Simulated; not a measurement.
# Stack of 1T-MgBr2 under Ga2Se2, shifted by a third of the diagonal in a perpendicular field, part 2 of 3

What dipole does a perpendicular field induce in the stack of 1T-MgBr2 under Ga2Se2, shifted by a third of the diagonal, and does the gap follow? A positive field points along +c.

Plane-wave DFT, PBE-D3(BJ), built-in PAW.

So far. Step 2 (Relaxing the slab): The lattice constant a goes from 3.851 to 3.787 Å.

**3. Atoms held, field 0**

A sawtooth potential applies the field, turning back in the middle of the vacuum. With the dipole correction the typed value is the field outside the slab. The induced dipole is small, so the SCF threshold is tight.

The cell differs from the one that the last finished run ended in (c 44.191 → 29.103 Å).

File input.yaml:

```yaml
crystal:
  lattice:
    - [3.7872973403, 0.0, 0.0]
    - [-1.8936486701, 3.2798957084, 0.0]
    - [0.0, 0.0, 29.102528834]
  atoms:
    - { symbol: Br, position: [0.6666666667, 0.3333333333, 0.3092514761] }
    - { symbol: Mg, position: [0.0, 0.0, 0.3617810361] }
    - { symbol: Br, position: [0.3333333333, 0.6666666667, 0.4141342179] }
    - { symbol: Se, position: [0.6666666667, 0.3333333333, 0.5261693661] }
    - { symbol: Ga, position: [0.3333333333, 0.6666666667, 0.5664061478] }
    - { symbol: Ga, position: [0.3333333333, 0.6666666667, 0.6504333624] }
    - { symbol: Se, position: [0.6666666667, 0.3333333333, 0.6907485239] }
kpoints:
  mp_grid: { grid: [12, 12, 1] }
  band_path:
    path: [[0, 0, 0], [0.5, 0, 0], [0.33333333, 0.33333333, 0], [0, 0, 0]]
    npoints: 16
hamiltonian:
  xc: pbe
  dispersion: d3bj
scf:
  occupations: { method: fermi_dirac, width: 0.02585 }
  convergence: { dr2_threshold: 1.0e-10 }
efield:
  axis: 3
  dipole_correction: true
  ramp_position: 0.97
  ramp_width: 0.06
  amplitude: 0
output:
  dos: { projected: true, e_range: [-6, 5] }
  bader: true
  write_potential: true
  write_density: true
  volumetric_format: npy
  elf: true
```

Run with:

```
dft run input.yaml --threads 4 --pin off --max-ram 6144MiB --backend cpu --events-out ev --progress --plain --runs-dir out
```

Numbers of over 12 decimals in the logs are rounded to 6 here.

Output:

```text
[...]
Crystal: 7 atoms, lattice volume = 361.510 Å³
Basis set: ecut = 420 eV, 7069 PW (Γ)
Bands: 50, of which v1, the nominal top of the filled ones, is band 41 counted from 1 (40 counted from 0)
Symmetry: 6 space group operations
[...]
k-points: 19 of 144 (time reversal used)
[...]
SCF iter   1: F=—  HF=-26002.886721 eV  |F-HF|=—  |Δ(HF+E_count)|=         —  Δρ=1.01e-3  dr2=7.83e-3  ethr=1.77e-3  p=-0.006 e·Å  D=-2.78e-3 V/Å  ΔV_dip=0.08 eV  dr2_dipole=4.96e-6  V_vac-E_F(+/−)=4.86/4.78 eV  ⟨swp⟩=11.9  Hψ=4687  notcnv=0  defer=3
efield: sawtooth ramp at fractional position 0.9700 (set: `efield.ramp_position`, or a place that a band, a saddle search or an elastic batch's reference lends), width 0.0600; the density the first Hamiltonian is built on has a dipole p = -0.006 e·Å; the dipole correction subtracts the counter field D = -2.78e-3 V/Å, which shifts the + side's vacuum level by +0.08 eV against the − side's; the planar-averaged density in the ramp window peaks in size at 1.8e-5 e/Å³
[...]
SCF iter   2: F=—  HF=-26002.888130 eV  |F-HF|=—  |Δ(HF+E_count)|=   1.41e-3  Δρ=5.36e-4  dr2=2.01e-3  ethr=9.55e-6  p=-0.003 e·Å  D=-1.42e-3 V/Å  ΔV_dip=0.04 eV  dr2_dipole=2.39e-4  V_vac-E_F(+/−)=4.78/4.73 eV  ⟨swp⟩=2.9  Hψ=1921  notcnv=0  defer=58
[...]
SCF iter  11: F=-26002.887999 eV  HF=-26002.887999 eV  |F-HF|=4.37e-11  |Δ(HF+E_count)|=  3.31e-10  Δρ=9.80e-8  dr2=3.42e-11  ethr=1.00e-12  p=-0.006 e·Å  D=-3.10e-3 V/Å  ΔV_dip=0.09 eV  dr2_dipole=1.61e-13  V_vac-E_F(+/−)=4.77/4.68 eV  ⟨swp⟩=14.2  Hψ=3424  notcnv=0
SCF 1 converged in 11 iterations: F = -26002.887999 eV  dr2 = 3.42e-11
[...]
NSCF: frozen V_eff on 49 k-points
efield: sawtooth ramp at fractional position 0.9700 (kept from the solve that this one continues, or follows in the run), width 0.0600; the density the first Hamiltonian is built on has a dipole p = -0.006 e·Å; the dipole correction subtracts the counter field D = -3.10e-3 V/Å, which shifts the + side's vacuum level by +0.09 eV against the − side's; the planar-averaged density in the ramp window peaks in size at 1.5e-5 e/Å³
WARN: The output density's exchange-correlation potential varies sharply where the density is thin. Do not read a vacuum level from v_tot or v_xc, or from such a field of the output density. On a cell that repeats whose density bears no net charge and no dipole along the vacuum's axis use v_es (v_loc + v_h of the components); under efield.dipole_correction with no amplitude use v_es + v_field, which holds any externa [...]
SCF converged after 11 iterations
Free energy (F): -26002.887999 eV
[...]
Internal energy: -26002.887999 eV  (E = F + TS)
E sigma→0 (E₀):  -26002.887999 eV
Fermi energy:    0.814190 eV
Dipole field:    D = -0.003101 V/Å  (p = -0.006195 e·Å, saw-weighted, corrected)
Work function:   Φ+ = 4.7661 eV   Φ− = 4.6758 eV
Levels:          The Fermi level and band energies are counted from a zero that moves with the ramp; work functions are not
[...]
--- Band table (eV; the first three rows and the last of 19) ---
  k-point 0: bands = [... 37 lower, -0.8387, -0.7080, -0.7080, -0.2515, 1.7371, 2.6793, 3.3076, 4.3375, ... 5 higher]
  k-point 1: bands = [... 37 lower, -1.2130, -0.9552, -0.8103, -0.1836, 2.2097, 3.1113, 3.5530, 4.1929, ... 5 higher]
  k-point 2: bands = [... 37 lower, -1.8494, -1.2420, -1.0659, -0.1990, 2.7954, 3.0934, 4.0636, 4.4769, ... 5 higher]
  k-point 18: bands = [... 37 lower, -2.6082, -2.2819, -1.7410, -1.6145, 2.3506, 3.1133, 4.4031, 4.4954, ... 5 higher]
--- Bader charges: 7 sites ---
  site symbol  charge [e]  shift [e]
     0     Br     -0.8349     0.0004
     1     Mg      1.6693     0.0008
     2     Br     -0.8386     0.0004
     3     Se     -0.6655     0.0006
     4     Ga      0.6695     0.0006
     5     Ga      0.6706     0.0005
     6     Se     -0.6704     0.0005
  estimated error of the sums over rays = 2.6e-4 e
```

It took 40 s on 4 threads of Arm Neoverse V1, shared host; peak memory 1.1 GiB; 2.7 min of CPU time.

In the SCF lines HF is the Harris–Foulkes energy and dr2 the Hartree energy of the density residual, in eV; the loop may stop once dr2 is under the threshold and the program's other checks hold. Hψ counts applications of the Hamiltonian.

Numbers from this step:

```yaml
dipole_along_the_normal: -0.006195 e·Å
gap_along_the_path: 1.909 eV
smallest_direct_gap_along_the_path: 1.989 eV
step_between_the_vacuum_levels: 0.09023 eV
ionisation_energy_upper_face: 5.752 eV
electron_affinity_upper_face: 3.843 eV
ionisation_energy_lower_face: 5.662 eV
gap_the_smaller_of_path_and_mesh: 1.909 eV
```

Running mean over a fixed 2.8 Å (it still follows the layers) of the planar mean; the ramp of the sawtooth is left out. The electron's electrostatic potential energy less the Fermi level by z:

| z (Å) | electron's electrostatic potential energy less the Fermi level (eV) |
| --- | --- |
| 4 | 4.68 |
| 5 | 4.67 |
| 6 | 4.65 |
| 7 | 3.95 |
| 8 | -0.628 |
| 9 | -4.14 |
| 10 | -6.49 |
| 11 | -6.47 |
| 12 | -4.43 |
| 13 | -1.20 |
| 14 | 1.06 |
| 15 | -1.92 |
| 16 | -4.00 |
| 17 | -2.55 |
| 18 | -2.10 |
| 19 | -3.43 |
| 20 | -3.17 |
| 21 | 0.476 |
| 22 | 3.68 |
| 23 | 4.71 |
| 24 | 4.76 |
| 25 | 4.77 |

The density of states has structure finer than the step of the table below, so its rows give means over 0.25 eV, whole bins alone (the curve runs from -6 to 2.9 eV). Peaks (eV: height): -5.480: 11.7, -5.170: 7.30, -4.370: 9.52, -4.020: 11.1, -3.270: 20.4, -2.640: 12.9, 2.300: 7.99.

Density of states against energy, zero at the Fermi level of the run, which the smearing sets inside the gap; means over each step:

| energy (eV) | density of states (states/eV a cell) |
| --- | --- |
| -5.75 | 3.70 |
| -5.50 | 5.15 |
| -5.25 | 3.76 |
| -5.00 | 1.94 |
| -4.75 | 2.23 |
| -4.50 | 4.05 |
| -4.25 | 6.05 |
| -4.00 | 6.57 |
| -3.75 | 5.40 |
| -3.50 | 6.60 |
| -3.25 | 12.5 |
| -3.00 | 8.39 |
| -2.75 | 7.18 |
| -2.50 | 5.14 |
| -2.25 | 3.68 |
| -2.00 | 2.51 |
| -1.75 | 1.90 |
| -1.50 | 1.15 |
| -1.25 | 1.10 |
| -1.00 | 1.19 |
| -0.75 | 0 |
| -0.50 | 0 |
| -0.25 | 0 |
| 0.00 | 0 |
| 0.25 | 0 |
| 0.50 | 0 |
| 0.75 | 0 |
| 1.00 | 0.0307 |
| 1.25 | 0.717 |
| 1.50 | 2.43 |
| 1.75 | 3.83 |
| 2.00 | 3.86 |
| 2.25 | 4.65 |
| 2.50 | 0.836 |
| 2.75 | 0.398 |

Projected DOS per atom over height of the atomic layer and energy from the Fermi level. Layers: Br Mg Br Se Ga Ga Se from below.

Ten even steps from '0' (0.00 states/eV) to '9' (3.48 states/eV), each cell a mean:
```
0000000
0001221
0002332
0001111
0000000
0000000
0000000
0000000
0000000
0001001
0001000
0001001
0002113
1016115
6063114
9082113
5051001
4042112
2021001
2020000
4040000
3130000
```
Columns: height of the atomic layer (Å) from 9 to 20.1 (not evenly spaced); rows upwards: energy from the Fermi level (eV) from -5.96 to 2.86.

The electronic bands at the labelled points (eV, zero at the Fermi level of the run, which the smearing sets inside the gap):

```
  point  band 38  band 39  band 40  band 41  band 42  band 43  band 44  band 45
      Γ    -1.65    -1.52    -1.52    -1.07     0.92     1.87     2.49     3.52
halfway    -2.84    -2.39    -2.19    -1.20     1.74     1.97     3.54     4.01
      M    -2.94    -2.72    -2.70    -2.34     1.17     1.30     2.89     3.35
halfway    -3.32    -3.24    -2.53    -2.35     1.82     1.93     3.28     3.68
      K    -3.42    -3.10    -2.56    -2.43     1.54     2.30     3.59     3.68
halfway    -3.08    -2.78    -2.77    -1.28     2.41     2.46     3.33     3.91
      Γ    -1.65    -1.52    -1.52    -1.07     0.92     1.87     2.49     3.52
```

Valence density in the ca plane at fractional y = 0.333, with atoms of Br and Se within 0.2 Å of it. It is the smooth field of the valence electrons, not physical close to the nuclei.

Ten steps, logarithmic in the rise over the least value, from '0' (0 e/Å³) to '9' (27 e/Å³), each cell a mean:
```
00000000000000000012221100000000000122211000
00000000000000000123332100000000001245421000
00000000000000000133233200000000001379842100
00000000000000000233133200000000001379842100
00000000000000000123332100000000001246531000
00000000000000000012221100000000000122221000
00000000000000000001111000111100000011111100
00000000000000000000000000112110000000011100
00000000000000000000000000112110000000011100
00000000000000000000110000111100000001111000
```
Columns run along c (16.0 Å, from fractional 0.06 to 0.61 of the cell), rows up along a (3.8 Å). Atoms in or near the plane, at fractional coordinates: Br at (0.31, 0.67), Se at (0.53, 0.67).

ELF in the ca plane at fractional y = 0.333, with atoms of Br and Se within 0.2 Å of it. It is the smooth field of the valence electrons, not physical close to the nuclei.

Ten even steps from '0' (0.00) to '9' (0.88), each cell a mean:
```
00002478999962124554200478888742111236888887
00014699978985101111002799878863100147877899
00024799501896100000004998436763000257743799
00024799401896100000004998426763000257742799
00014799867985101111002799768863100147877899
00012578999973123443200478888752111236888888
00000135677631147887510135666432333234566654
00000001122100159998730001223223454322232110
00000000111100159998730000122223454322222100
00000134666521148887510034565432333333565543
```
Columns run along c (16.0 Å, from fractional 0.20 to 0.75 of the cell), rows up along a (3.8 Å). Atoms in or near the plane, at fractional coordinates: Br at (0.31, 0.67), Se at (0.53, 0.67), Se at (0.69, 0.67).

Electrostatic potential energy in the ca plane at fractional y = 0.333, with atoms of Br and Se within 0.2 Å of it. With pseudopotentials it is smooth inside the atoms' cores, unlike the true potential.

Ten even steps from '0' (-32 eV) to '9' (6 eV), each cell a mean:
```
98766888889999999997557889999988765689999999
96100488999999999974333689999997433368999999
82000078999999999954664489999986356448999999
82000078999999999954664489999986366548999999
85100389999999999974443689999997434358999999
98645788899999999987556889999988755689999999
99988888888889999999888888999888888899999999
99999887788788999999998778898877889999999999
99999887788788999999998778898877889999999999
99998888888889999999888888899888888999999999
```
Columns run along c (16.0 Å, from fractional 0.27 to 0.82 of the cell; values clipped at the 3rd and 97th percentile), rows up along a (3.8 Å). Atoms in or near the plane, at fractional coordinates: Br at (0.31, 0.67), Se at (0.53, 0.67), Se at (0.69, 0.67).

The gap is 1.91 eV, with the valence edge 5.75 eV and the conduction edge 3.84 eV under the upper vacuum level.

**4. Atoms held, field 0.05 V/Å**

input.yaml: that of step 3 with these lines changed.

```diff
@@ -29,6 +29,4 @@
   ramp_width: 0.06
-  amplitude: 0
+  amplitude: 0.05
 output:
-  dos: { projected: true, e_range: [-6, 5] }
-  bader: true
   write_potential: true
@@ -36,2 +34 @@
   volumetric_format: npy
-  elf: true
```

Output:

```text
[...]
Crystal: 7 atoms, lattice volume = 361.510 Å³
Basis set: ecut = 420 eV, 7069 PW (Γ)
Bands: 50, of which v1, the nominal top of the filled ones, is band 41 counted from 1 (40 counted from 0)
Symmetry: 6 space group operations
[...]
k-points: 19 of 144 (time reversal used)
[...]
k-point 0: bands = [... 37 lower, -0.7990, -0.6630, -0.6630, -0.2106, 1.7775, 2.7209, 3.2611, 4.2980, ... 5 higher]
  k-point 1: bands = [... 37 lower, -1.1724, -0.9152, -0.7657, -0.1426, 2.2506, 3.1524, 3.5074, 4.2335, ... 5 higher]
  k-point 2: bands = [... 37 lower, -1.8284, -1.2016, -1.0218, -0.1576, 2.8378, 3.1353, 4.0185, 4.5166, ... 5 higher]
  k-point 18: bands = [... 37 lower, -2.6456, -2.2497, -1.7015, -1.5735, 2.3923, 3.1554, 4.4439, 4.4642, ... 5 higher]
[key lines of the parts left out:]
SCF converged after 14 iterations
Free energy (F): -26002.888645 eV
Fermi energy:    0.854990 eV
Dipole field:    D = 0.016036 V/Å  (p = 0.032037 e·Å, saw-weighted, corrected)
```

Run time: 29 s. Hardware: 4 threads; peak memory 0.96 GiB; 1.9 min of CPU time.

The dipole is 0.0320 e·Å, 0.0382 e·Å from its value without field, and the gap 1.909 eV.

**5. Atoms held, field -0.05 V/Å**

input.yaml: that of step 4 with these lines changed.

```diff
@@ -29,3 +29,3 @@
   ramp_width: 0.06
-  amplitude: 0.05
+  amplitude: -0.05
 output:
```

Output:

```text
[...]
Crystal: 7 atoms, lattice volume = 361.510 Å³
Basis set: ecut = 420 eV, 7069 PW (Γ)
Bands: 50, of which v1, the nominal top of the filled ones, is band 41 counted from 1 (40 counted from 0)
Symmetry: 6 space group operations
[...]
k-points: 19 of 144 (time reversal used)
[...]
k-point 0: bands = [... 37 lower, -0.8796, -0.7521, -0.7521, -0.2925, 1.6961, 2.6374, 3.3531, 4.3770, ... 5 higher]
  k-point 1: bands = [... 37 lower, -1.2523, -0.9963, -0.8542, -0.2247, 2.1681, 3.0697, 3.5971, 4.1517, ... 5 higher]
  k-point 2: bands = [... 37 lower, -1.8616, -1.2833, -1.1094, -0.2404, 2.7524, 3.0513, 4.1047, 4.4379, ... 5 higher]
  k-point 18: bands = [... 37 lower, -2.5761, -2.3090, -1.7801, -1.6550, 2.3085, 3.0710, 4.3619, 4.5249, ... 5 higher]
[key lines of the parts left out:]
SCF converged after 13 iterations
Free energy (F): -26002.889265 eV
Fermi energy:    0.773074 eV
Dipole field:    D = -0.022240 V/Å  (p = -0.044431 e·Å, saw-weighted, corrected)
```

It took 28 s on 4 threads; peak memory 0.96 GiB.

The dipole is -0.0444 e·Å, -0.0382 e·Å from its value without field, and the gap 1.909 eV.

**6. Atoms held, field 0.1 V/Å**

input.yaml: that of step 5 with these lines changed.

```diff
@@ -29,3 +29,3 @@
   ramp_width: 0.06
-  amplitude: -0.05
+  amplitude: 0.1
 output:
```

Output:

```text
[...]
Crystal: 7 atoms, lattice volume = 361.510 Å³
Basis set: ecut = 420 eV, 7069 PW (Γ)
Bands: 50, of which v1, the nominal top of the filled ones, is band 41 counted from 1 (40 counted from 0)
Symmetry: 6 space group operations
[...]
k-points: 19 of 144 (time reversal used)
[...]
k-point 0: bands = [... 37 lower, -0.7604, -0.6173, -0.6173, -0.1699, 1.8173, 2.7623, 3.2134, 4.2582, ... 5 higher]
  k-point 1: bands = [... 37 lower, -1.1305, -0.8763, -0.7203, -0.1017, 2.2909, 3.1926, 3.4607, 4.2727, ... 5 higher]
  k-point 2: bands = [... 37 lower, -1.8038, -1.1622, -0.9772, -0.1164, 2.8796, 3.1769, 3.9698, 4.5559, ... 5 higher]
  k-point 18: bands = [... 37 lower, -2.6751, -2.2148, -1.6619, -1.5321, 2.4337, 3.1972, 4.4314, 4.4843, ... 5 higher]
[key lines of the parts left out:]
SCF converged after 14 iterations
Free energy (F): -26002.891202 eV
Fermi energy:    0.895445 eV
Dipole field:    D = 0.035168 V/Å  (p = 0.070259 e·Å, saw-weighted, corrected)
```

Run time: 29 s. Hardware: 4 threads; peak memory 0.96 GiB.

The dipole is 0.0703 e·Å, 0.0765 e·Å from its value without field, and the gap 1.907 eV.

**7. Atoms held, field 0.2 V/Å**

input.yaml: that of step 6 with these lines changed.

```diff
@@ -29,3 +29,3 @@
   ramp_width: 0.06
-  amplitude: 0.1
+  amplitude: 0.2
 output:
```

Output:

```text
[...]
Crystal: 7 atoms, lattice volume = 361.510 Å³
Basis set: ecut = 420 eV, 7069 PW (Γ)
Bands: 50, of which v1, the nominal top of the filled ones, is band 41 counted from 1 (40 counted from 0)
Symmetry: 6 space group operations
[...]
k-points: 19 of 144 (time reversal used)
[...]
k-point 0: bands = [... 37 lower, -0.6861, -0.5241, -0.5241, -0.0891, 1.8950, 2.8429, 3.1150, 4.1732, ... 5 higher]
  k-point 1: bands = [... 37 lower, -1.0434, -0.8013, -0.6279, -0.0204, 2.3690, 3.2609, 3.3725, 4.3336, ... 5 higher]
  k-point 2: bands = [... 37 lower, -1.7457, -1.0860, -0.8863, -0.0343, 2.9611, 3.2591, 3.8609, 4.6221, ... 5 higher]
  k-point 18: bands = [... 37 lower, -2.7347, -2.1418, -1.5823, -1.4480, 2.5157, 3.2801, 4.3622, 4.5636, ... 5 higher]
[key lines of the parts left out:]
SCF converged after 14 iterations
Free energy (F): -26002.902051 eV
Fermi energy:    0.975150 eV
Dipole field:    D = 0.073437 V/Å  (p = 0.146714 e·Å, saw-weighted, corrected)
```

Run time: 32 s. Hardware: 4 threads; peak memory 0.96 GiB; 2 min of CPU time.

The dipole is 0.147 e·Å, 0.153 e·Å from its value without field, and the gap 1.904 eV.

**8. Atoms held, field 0.3 V/Å**

input.yaml: that of step 7 with these lines changed.

```diff
@@ -29,4 +29,6 @@
   ramp_width: 0.06
-  amplitude: 0.2
+  amplitude: 0.3
 output:
+  dos: { projected: true, e_range: [-6, 5] }
+  bader: true
   write_potential: true
@@ -34 +36,2 @@
   volumetric_format: npy
+  elf: true
```

Output:

```text
[...]
Crystal: 7 atoms, lattice volume = 361.510 Å³
Basis set: ecut = 420 eV, 7069 PW (Γ)
Bands: 50, of which v1, the nominal top of the filled ones, is band 41 counted from 1 (40 counted from 0)
Symmetry: 6 space group operations
[...]
k-points: 19 of 144 (time reversal used)
[...]
k-point 18: bands = [... 37 lower, -2.7948, -2.0679, -1.5028, -1.3629, 2.5963, 3.3617, 4.2894, 4.6409, ... 5 higher]
--- Bader charges: 7 sites ---
  site symbol  charge [e]  shift [e]
     0     Br     -0.8425     0.0004
     1     Mg      1.6692     0.0008
     2     Br     -0.8351     0.0004
     3     Se     -0.6797     0.0006
     4     Ga      0.6657     0.0006
     5     Ga      0.6744     0.0005
     6     Se     -0.6519     0.0005
  estimated error of the sums over rays = 3.6e-4 e
[key lines of the parts left out:]
SCF converged after 15 iterations
Free energy (F): -26002.920545 eV
Fermi energy:    1.052830 eV
Dipole field:    D = 0.111711 V/Å  (p = 0.223180 e·Å, saw-weighted, corrected)
```

Wall time 47 s (4 threads); peak memory 1.1 GiB; 3.1 min of CPU time.

The dipole is 0.223 e·Å, 0.229 e·Å from its value without field, and the gap 1.897 eV.

(Part 2 of 3 ends here.)

[Logs are printed without paths, hosts, clocks, repeated set-up lines and the standing remarks that a program may print on its own settings, such as how far it seeks lower states.]

[Hosts, paths, dates, database ids (printed as entryN), source tags and the programs' standing remarks are cut or masked in the printed files.]

[Maps of the electrostatic potential energy from the program leave out the sawtooth potential of an applied field or a dipole correction, so their vacuum need not be flat; planar profiles and work functions include it.]
